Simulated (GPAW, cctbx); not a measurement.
# KBr: deformation density and structure factors from DFT

Question: by how much does bonding change the X-ray structure factors of KBr, how firmly does DFT give the change, and what does a routine refinement make of it?

The structure was built from the caesium chloride structure type, with a starting volume within about 10 % of a database entry's, and then relaxed; it need not be the stable form. All numbers below are calculated.

## 1. Find the equilibrium geometry

The density hangs on the geometry, so cell and atoms are relaxed first, with the symmetry held. The cutoff is set higher than for the density because stress converges slowly with plane waves.

Settings: GPAW 26.7.0, PBE, 570 eV, 4×4×4 k-points, Fermi–Dirac width 0.05 eV, BFGS to 0.03 eV/Å.

```text
cell
1.0
     4.161584066    0.000000000    0.000000000
     0.000000000    4.161584066    0.000000000
     0.000000000    0.000000000    4.161584066
K Br
1 1
Direct
0.000000000 0.000000000 0.000000000
0.500000000 0.500000000 0.500000000
```

```console
$ OMP_NUM_THREADS=1 mpirun -n 4 gpaw python run.py > gpaw.log
```

```text
BFGS:    0       -6.212865        0.255204
BFGS:    1       -6.215515        0.241503
BFGS:    2       -6.235056        0.041456
BFGS:    3       -6.235736        0.004851
cell  4.0416 4.0416 4.0416  90.00 90.00 90.00
volume 66.019 A^3, largest force 0.000 eV/A, largest stress 0.02 GPa
```

After 3 steps the volume has changed by -8.4 % and the energy by -0.023 eV; the largest stress left is 0.02 GPa. It took 9 s on 4 cores of AMD EPYC 9B14 (Zen 4) (shared host), peak memory 0.68 GiB.

Relaxed structure: Pm-3m (no. 221), a = 4.0416 Å, b = 4.0416 Å, c = 4.0416 Å, α = 90.00°, β = 90.00°, γ = 90.00°.

| atom | mult. | x | y | z |
| --- | --- | --- | --- | --- |
| Br1 | 1 | 1/2 | 1/2 | 1/2 |
| K1 | 1 | 0 | 0 | 0 |

## 2. Density and charge transfer

X-rays see the whole electron density, so the PAW density is rebuilt with its core regions. Subtracting spherical free atoms from the same code cancels the cores and leaves the deformation density Δρ, the part due to bonding.

Settings: PBE, 450 eV, 5×5×5 k-points, Fermi–Dirac width 0.05 eV; primitive cell of 2 atoms.

```console
$ OMP_NUM_THREADS=1 mpirun -n 4 gpaw python run.py > gpaw.log
```

```text
|iter:   1|       0s |   -6.418040 | -0.40 |       |
|iter:   2|       0s |   -6.385190 | -2.27 | -1.33 |
|iter:   3|       0s |   -6.224794 | -1.46 | -1.36 |
...
|iter:   7|       0s |   -6.222483c| -6.03 | -3.45 |
|iter:   8|       1s |   -6.222484c| -6.93 | -3.89 |
|iter:   9|       1s |   -6.222484c| -7.73c| -4.96c|
```

```text
grid (40, 40, 40)  electrons 54.000  moved by bonding 0.358 e
deformation density beyond 0.5 A of the nuclei: max 0.041, min -0.016 e/A^3
atom        x       y       z   Voronoi charge  moment
Br1    0.5000  0.5000  0.5000     -0.275       0.00
K 2    0.0000  0.0000  0.0000      0.275       0.00
mean inner potential of superposed free atoms 11.371 V
total magnetic moment 0.000 muB
```

Deformation density in a plane through the shortest contact of the Br atom at the origin, in 0.01 e/Å³ (clipped at ±99); x from -1.6 to 5.1 Å, y from 2.4 down to -2.4 Å:

```text
  2   1   0  -1  -1  -1  -1  -1  -1  -1  -1   1   2   3   3   2
  1   0   0  -1  -1  -1  -1  -1  -1  -1  -1   0   1   2   2   1
  0   0   0   1   1   0   0  -1  -1  -2  -1  -1   0   0   0   0
  0   0   1   2   3   2   1  -1  -1  -2  -1  -1  -1  -1  -1  -1
  0   1   2   2   2   3   2   0  -1  -1  -1   0   0  -1  -1  -1
  1   2   2  -1   .   2   3   1  -1  -1   1   .   1   0  -1   0
  1   3   1   .   .   0   3   1   0  -1   4   .   .   2  -1   0
  1   3   2  -1   .   1   3   1  -1  -1   1   .   1   0  -1   0
  0   2   3   3   2   2   2   0  -1  -1  -1   0  -1  -1  -1  -1
 -1   0   2   3   2   1   0   0  -1  -1  -1  -1  -1  -1  -1  -1
 -1  -1   0   1   1   0   0   0   0   0   0   0  -1  -1  -2  -1
 -1  -1  -1  -1  -1   0   0   1   2   2   2   1  -1  -1  -2  -1
 -1  -1  -1  -1  -1   0   1   2   3   3   3   2   0  -1  -1  -1
```

Atoms in or within 0.15 Å of the plane: Br (0.0, 0.0), K (3.5, 0.0) Å. Dots mark points within about 0.45 Å of a nucleus; large values next to them are atomic features.

Br gains most (-0.28 e) and K loses most (+0.28 e), as electronegativity suggests. Such charges fall far short of formal ones, since overlapping free atoms already put density on their neighbours. Along the shortest contact from the Br atom at the map's origin, Br–K at 3.50 Å, Δρ is 0.00 e/Å³ at the midpoint and highest, +0.04, 2.90 Å from Br (points within 0.5 Å of a nucleus left out): little piles up between the atoms, as in an ionic contact (the run has a band gap). Point values carry grid noise of about 0.01 e/Å³. The run needed 9 iterations, 4.7 s.

## 3. Structure factors

The Fourier components of Δρ, added to those of the free atoms, give the static X-ray structure factors; the Mott–Bethe relation turns them into the Fourier components V of the potential that fast electrons feel.

```text
static structure factors of the conventional cell: F in electrons, V (Mott-Bethe) in volts
   h  k  l      d  |F| table  |F| free   |F| DFT   change   |V| free  |V| DFT  change %
   0  1  0  4.0416    15.333    15.320    15.548    0.228     0.771    0.513    -33.5
   0  1  1  2.8578    43.383    43.403    43.493    0.090     6.009    5.958     -0.9
   1  1  1  2.3334    13.819    13.830    13.769   -0.061     0.820    0.843      2.8
   0  2  0  2.0208    38.099    38.116    38.052   -0.064     4.504    4.522      0.4
   0  2  1  1.8075    13.115    13.098    13.036   -0.062     0.658    0.672      2.1
   1  2  1  1.6500    34.671    34.669    34.632   -0.037     3.654    3.661      0.2
   0  2  2  1.4289    32.204    32.195    32.167   -0.028     3.091    3.095      0.1
   1  2  2  1.3472    12.152    12.104    12.104   -0.000     0.491    0.491      0.0
   0  3  0  1.3472    12.152    12.104    12.092   -0.013     0.491    0.492      0.3
   0  3  1  1.2781    30.305    30.291    30.262   -0.029     2.689    2.692      0.1
   1  3  1  1.2186    11.682    11.633    11.642    0.009     0.450    0.449     -0.2
   2  2  2  1.1667    28.769    28.750    28.733   -0.018     2.386    2.388      0.1
   0  3  2  1.1209    11.205    11.159    11.177    0.018     0.422    0.421     -0.4
   1  3  2  1.0802    27.480    27.453    27.437   -0.016     2.150    2.152      0.1
```

The largest X-ray change is +0.23 e on 010, 1.5 % of |F|. For electrons V goes as (Z − F)/g², so a change of F counts against Z − F, which is small at low angle and wherever the atoms' terms cancel: |V| of 010 moves by -33.5 % (0.77 to 0.51 V) against +1.5 % in |F|. The last three rows change by 0.02 e or less, against 0.23 e at the top: the effect is concentrated at low angle. The tabulated Hartree–Fock atoms differ from the free DFT atoms by up to 0.05 e, so the choice of reference atom matters too.

## 4. Which functional?

The same geometry is run with other functionals, to see whether the bonding signal is larger than the spread between approximations. Free atoms are LDA for LDA and PBE otherwise, meta-GGAs and hybrids keep PBE cores; hybrids take a coarser mesh, so PBE is repeated on it.

```csv
run,ΔF 010 (e),ΔF 011 (e),ΔF 020 (e),q(Br) (e),moved (e),time
PBE,+0.228,+0.090,-0.064,-0.275,0.358,4.7 s
LDA,+0.209,+0.070,-0.065,-0.255,0.326,4.5 s
RPBE,+0.242,+0.110,-0.062,-0.295,0.408,4.7 s
r2SCAN,+0.248,+0.097,-0.069,-0.295,0.389,11 s
HSE06 3×3×3,+0.243,+0.095,-0.073,-0.296,0.389,28 s
PBE 3×3×3,+0.232,+0.094,-0.066,-0.278,0.364,4.3 s
PBE 300 eV,+0.231,+0.086,-0.069,-0.275,0.324,4.3 s
PBE 650 eV,+0.227,+0.091,-0.063,-0.275,0.361,5.2 s
PBE 2×2×2,+0.257,+0.117,-0.078,-0.299,0.401,4.4 s
PBE 150 eV (unsound),+0.239,+0.071,-0.085,-0.276,0.360,3.8 s
```

At the base's settings ΔF(010) spans +0.209 to +0.248 e, a spread of 17 % of the PBE value; over the three listed reflections the spread is at most 44 %, so the sign holds and the size hangs on the functional. Like for like on the coarse mesh, ΔF(010) goes from +0.232 e (PBE) to +0.243 e (HSE06), at 7 times the time; the mesh alone moves PBE by +0.004 e. The run marked unsound (cutoff far too low) misses ΔF(010) by 0.011 e. The hybrid runs use crystal symmetry and a single coarse mesh, with no separate check of either. Times are from shared hosts.

## 5. Refining ordinary atoms against data with bonding

Routine crystallography fits spherical atoms. To see the bias, intensities are simulated from tabulated atoms plus the DFT change ΔF, so that bonding alone can misfit (2204 reflections of the full sphere, merged to the counts below, to 0.5 Å, 0.5 % proportional noise plus counting noise, assumed isotropic U as listed, Δρ smeared by the mean U) and refined with cctbx over different ranges.

```
                    range  data      R1  GooF  U Br1 (true 0.0061)  U K1 (true 0.0075)  largest shift (Å)  Δρ max, min (e/Å³)
                 all data    82  0.0021  1.32               0.0061              0.0075             0.0000         0.08, -0.07
 low resolution, d > 0.84    23  0.0020  1.87               0.0061              0.0076             0.0000         0.04, -0.02
     high order, d < 0.75    50  0.0018  0.94               0.0061              0.0075             0.0000         0.07, -0.05
occupancies free, d > 0.7    36  0.0021  1.64               0.0061              0.0076             0.0000         0.04, -0.03
```

With all data GooF is 1.32, so the misfit of spherical atoms stands above the noise; the top residual peak lies 2.02 Å from K and 2.02 Å from K. No U is off by more than 3 s.u. at low resolution. Symmetry fixes every coordinate, so the shifts are zero by construction. With Br1 held at 1 and the scale free, the other occupancies refine to K1 1.000(0.002), within three s.u. of full.

## 6. Answer

Bonding moves 0.36 e in the primitive cell of KBr and changes the structure factors of the conventional cell in the table above by at most 0.23 e (010, 1.5 %). The shortest bond, Br–K, has Δρ = 0.00 e/Å³ at its midpoint, which with the charge transfer marks a mainly ionic contact. At the base's settings ΔF(010) spans +0.209 to +0.248 e, a spread of 17 % of the PBE value; over the three listed reflections the spread is at most 44 %, so the sign holds and the size hangs on the functional. With all data GooF is 1.32, so the misfit of spherical atoms stands above the noise. Limits: static density, frozen cores, no spin–orbit coupling.

[Outputs are excerpts: Python notices, other lines and further rows are left out; steps that failed or that the build refused (PBEsol, TPSS) are not shown.]

[Logs are printed without paths, hosts, clocks, repeated set-up lines and the standing remarks that a program may print on its own settings, such as how far it seeks lower states.]
